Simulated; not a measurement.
# Ionisation potential and electron affinity of MoSSe/MoSSe (bilayer of trigonal-prismatic sheets)

Wanted: ionisation potential and electron affinity of MoSSe/MoSSe (bilayer of trigonal-prismatic sheets) from density functionals and G0W0.

Main program and level: unnamed code; density functionals and G0W0, plane waves, PAW, Coulomb interaction cut off across the vacuum.

Report form: the programs' logs are mostly left out.

**1. Set-up**

The cell holds 6 atoms: 2 Mo, 2 S and 2 Se. Cell: a = 3.214 Å, b = 3.214 Å, c = 42.100 Å, α = 90.0°, β = 90.0°, γ = 120.0°. Regions: layer 1 (MoSSe), 3 atoms (1 Mo, 1 S and 1 Se); layer 2 (MoSSe), 3 atoms (1 Mo, 1 S and 1 Se). Vacuum lies along c.

The structure was relaxed with PBE-D3(BJ). The runs that relaxed it are not among those shown. The Coulomb interaction is cut off across the vacuum.

**2. PBE, 9×9×1 mesh**

The cheap functional maps the bands first; the places of the edges decide which points the dearer methods must see.

This step: DFT, PBE, plane waves, PAW; PAW set soft_1.

input.yaml reads:

```yaml
crystal:
  lattice:
    - [3.2141759517, 0.0, 0.0]
    - [-1.6070879759, 2.7835580264, 0.0]
    - [0.0, 0.0, 42.1]
  atoms:
    - { symbol: Mo, position: [0.3333333333, 0.6666666667, 0.4283084347] }
    - { symbol: S, position: [0.6666666667, 0.3333333333, 0.4647256237] }
    - { symbol: Se, position: [0.6666666667, 0.3333333333, 0.3877092541] }
    - { symbol: Mo, position: [0.6666666667, 0.3333333333, 0.5758482621] }
    - { symbol: S, position: [0.3333333333, 0.6666666667, 0.6122907459] }
    - { symbol: Se, position: [0.3333333333, 0.6666666667, 0.5352628189] }
  periodic: [true, true, false]
kpoints:
  mp_grid: { grid: [9, 9, 1] }
  band_path:
    path:
      - [0, 0, 0]
      - [0.5, 0, 0]
      - [0.3333333333333, 0.3333333333333, 0]
      - [0, 0, 0]
    npoints: 10
hamiltonian:
  xc: pbe
  pseudopotentials: { kind: paw, paw: { folder: soft_1 } }
scf:
  occupations: { method: fermi_dirac, width: 0.02 }
  n_extra_bands: 6
output:
  eigenvalues: true
  write_density: true
  write_potential: true
  elf: true
  volumetric_format: npy
```

Run with:

```console
> dft run input.yaml --threads 4 --pin off --max-ram 17510MiB --backend cpu --events-out ev --progress --plain --runs-dir out
```

The job ended after 11 s (4 threads of Intel Xeon Platinum 8375C at 2.90GHz (Ice Lake), shared host; peak memory 0.89 GiB; 43 s of CPU time).

This step gave:

```
filled bands                    : 36
gap                             : 0.8709 eV
valence top at                  : Γ
conduction bottom at            : k = (0.167, 0.167, 0.000)
least direct gap                : 1.050 eV
cell height                     : 42.1 Å
thickness between outer atoms   : 9.455 Å
ionisation potential (top face) : 5.840 eV
electron affinity (top face)    : 4.969 eV
```

The gap is indirect, with the least direct gap 0.18 eV higher.

The planar mean of the electrostatic potential energy oscillates, so the rows of the table below give means over windows of 1 Å about each position, cut where the curve ends. Its maxima inside the range that stand out by 2 % of the span (Å: eV): -2.2: -12.5, 0.0: -1.12, 4.1: -11.7. Its minima: -3.1: -23.1, -1.6: -14.1, 3.2: -22.6, 4.5: -13.5.

Table of planar mean of the electrostatic potential energy by height above the sheet's middle; means over each step:

height above the sheet's middle (Å), planar mean of the electrostatic potential energy (eV) and a bar from the least value:
```
      -11       -0.7 ############################
      -10       -0.7 ############################
       -9       -0.7 ############################
       -8       -0.7 ############################
       -7       -0.8 ############################
       -6       -2.6 #########################
       -5       -8.9 #################
       -4      -12.0 ############
       -3      -20.9 
       -2      -13.7 ##########
       -1       -9.0 #################
        0       -1.7 ###########################
        1       -7.4 ###################
        2      -10.1 ###############
        3      -19.5 ##
        4      -14.0 ##########
        5      -10.5 ##############
        6       -0.7 ############################
        7        0.6 ##############################
        8        0.7 ##############################
        9        0.7 ##############################
       10        0.7 ##############################
       11        0.7 ##############################
```

**3. HSE06, 6×6×1 mesh**

HSE06 mixes in a quarter of exact exchange at short range. Exchange couples all pairs of k points, which makes a full band path dear, so levels are read on the mesh and at chosen points.

This step: DFT, HSE06, plane waves, PAW; PAW set soft_1.

Changes to input.yaml since step 2:

```diff
@@ -14,15 +14,15 @@
 kpoints:
-  mp_grid: { grid: [9, 9, 1] }
+  mp_grid: { grid: [6, 6, 1] }
   band_path:
     path:
-      - [0, 0, 0]
-      - [0.5, 0, 0]
-      - [0.3333333333333, 0.3333333333333, 0]
-      - [0, 0, 0]
-    npoints: 10
+      - [0.0, 0.0, 0.0]
+      - [0.5, 0.0, 0.0]
+      - [0.3333333333, 0.3333333333, 0.0]
+      - [0.1666666667, 0.1666666667, 0.0]
+    npoints: 1
 hamiltonian:
-  xc: pbe
+  xc: hse06
   pseudopotentials: { kind: paw, paw: { folder: soft_1 } }
 scf:
-  occupations: { method: fermi_dirac, width: 0.02 }
+  occupations: { method: fixed }
   n_extra_bands: 6
@@ -30,5 +30 @@
   eigenvalues: true
-  write_density: true
-  write_potential: true
-  elf: true
-  volumetric_format: npy
```

It took 2.8 min on 4 threads; peak memory 5.9 GiB; 10 min of CPU time.

Numbers from this step:

```yaml
gap: 1.317 eV
valence_top_at: Γ
conduction_bottom_at: K
least_direct_gap: 1.448 eV
cell_height: 42.1 Å
thickness_between_outer_atoms: 9.455 Å
ionisation_potential_top_face: 6.311 eV
electron_affinity_top_face: 4.993 eV
exact_exchange_fraction: 0.25
```

The gap stands +0.45 eV against PBE, and the conduction bottom moves to (0.333, 0.333, 0.000).

**4. G0W0@PBE, 260 bands, 6×6×1 mesh**

Now the one-shot GW correction: screening in the RPA, then the self-energy of the levels asked for. This step takes PAW set soft_1 files.

This step: G0W0 on PBE, plane waves, PAW; PAW set soft_1.

Changes to input.yaml since step 3:

```diff
@@ -15,11 +15,4 @@
   mp_grid: { grid: [6, 6, 1] }
-  band_path:
-    path:
-      - [0.0, 0.0, 0.0]
-      - [0.5, 0.0, 0.0]
-      - [0.3333333333, 0.3333333333, 0.0]
-      - [0.1666666667, 0.1666666667, 0.0]
-    npoints: 1
 hamiltonian:
-  xc: hse06
+  xc: pbe
   pseudopotentials: { kind: paw, paw: { folder: soft_1 } }
@@ -27,4 +20,7 @@
   occupations: { method: fixed }
-  n_extra_bands: 6
-output:
-  eigenvalues: true
+gw:
+  n_empty_bands: 224
+  ecut_chi: 41
+  qp_bands: [v2, c2]
+  qp_kpoints: band_edges
+  screening: { model: contour_deformation }
```

Wall time 95 s (4 threads); peak memory 2.5 GiB.

Numbers from this step:

```
bands summed                                 : 260
plane waves in the screening matrix          : 229
G0W0 gap on the mesh                         : 1.295 eV
k of the valence top                         : 0, 0, 0
k of the conduction bottom                   : 0.1667, 0.1667, 0
starting gap on the mesh                     : 0.8739 eV
least direct G0W0 gap on the computed points : 1.642 eV
```

The gap on the mesh goes from 0.87 eV to 1.29 eV, a correction of +0.42 eV. Between the two edge states, bare exchange in place of the xc potential would open the gap by 4.81 eV, and correlation takes back 4.39 eV.

**5. G0W0@PBE, 591 bands, 6×6×1 mesh**

Bands and screening cutoff are moved together, since each hides the error of the other.

Changes to input.yaml since step 4:

```diff
@@ -20,5 +20,6 @@
   occupations: { method: fixed }
+  convergence: { dr2_threshold: 1.0e-10 }
 gw:
-  n_empty_bands: 224
-  ecut_chi: 41
+  n_empty_bands: 555
+  ecut_chi: 75.0
   qp_bands: [v2, c2]
```

Wall time 9 min (4 threads); peak memory 7 GiB; 32 min of CPU time.

This step gave:

```
bands summed                                 : 591
plane waves in the screening matrix          : 539
G0W0 gap on the mesh                         : 1.341 eV
k of the valence top                         : 0, 0, 0
k of the conduction bottom                   : 0.1667, 0.1667, 0
starting gap on the mesh                     : 0.8740 eV
least direct G0W0 gap on the computed points : 1.619 eV
```

Against the run with 6×6×1 mesh, 224 empty bands, screening to 41 eV, PAW set soft_1 files, the gap moves by +0.05 eV.

**6. Edges on one scale**

Energies in eV below the vacuum level of the top face. Times are wall times on 4 threads of Intel Xeon Platinum 8375C at 2.90GHz (Ice Lake), shared host, good to a factor of about two.

```
              level   mesh  ionisation potential  electron affinity  difference     time
                PBE  9×9×1                  5.84               4.97        0.87     11 s
              HSE06  6×6×1                  6.31               4.99        1.32  2.8 min
G0W0@PBE, 260 bands  6×6×1                  5.44               4.15        1.29     95 s
G0W0@PBE, 591 bands  6×6×1                  5.78               4.44        1.34    9 min
```

**7. Results**

| Quantity | Value |
| --- | --- |
| PBE | IP 5.84 eV, EA 4.97 eV |
| HSE06 | IP 6.31 eV, EA 4.99 eV |
| G0W0@PBE, 591 bands (short of the band limit) | IP 5.78 eV, EA 4.44 eV |
| estimated G0W0 limit | IP 6.04 eV, EA 4.67 eV |
| known limits | not at the basis limit; coarse mesh for a sheet; no spin-orbit coupling |

**Reading.** From 260 to 591 bands the ionisation potential grows by +0.34 eV while the gap changes by +0.05 eV. A line in one over the bands estimates limits of 6.04 eV and 4.67 eV. Against PBE, G0W0 at that limit moves the valence edge by −0.20 eV and the conduction edge by +0.30 eV. The sheet has a dipole: the vacuum levels of its two faces differ (by 1.40 eV in one of the runs), so the bottom face's values shift. Absolute G0W0 levels, the valence edge above all, usually converge more slowly with bands than the gap, and all values hold for this one mesh. The mesh in the plane is coarse for a sheet; gap and any exciton binding can still move on denser ones. The many-body steps are scalar-relativistic: spin-orbit coupling is not in them.

[Paths, hosts, dates, memory and timing lines, banners, echoed tables and standing remarks are left out of the program output.]

[Logs are printed without paths, hosts, clocks, repeated set-up lines and the standing remarks that a program may print on its own settings, such as how far it seeks lower states.]

[Runs of the session that timed out or met a known fault of the program may be left out.]

[Cells called generated may have been cut or substituted from an entry of the Crystallography Open Database or the Materials Project.]

[Hosts, paths, dates, database ids (printed as entryN), source tags and the programs' standing remarks are cut or masked in the printed files.]
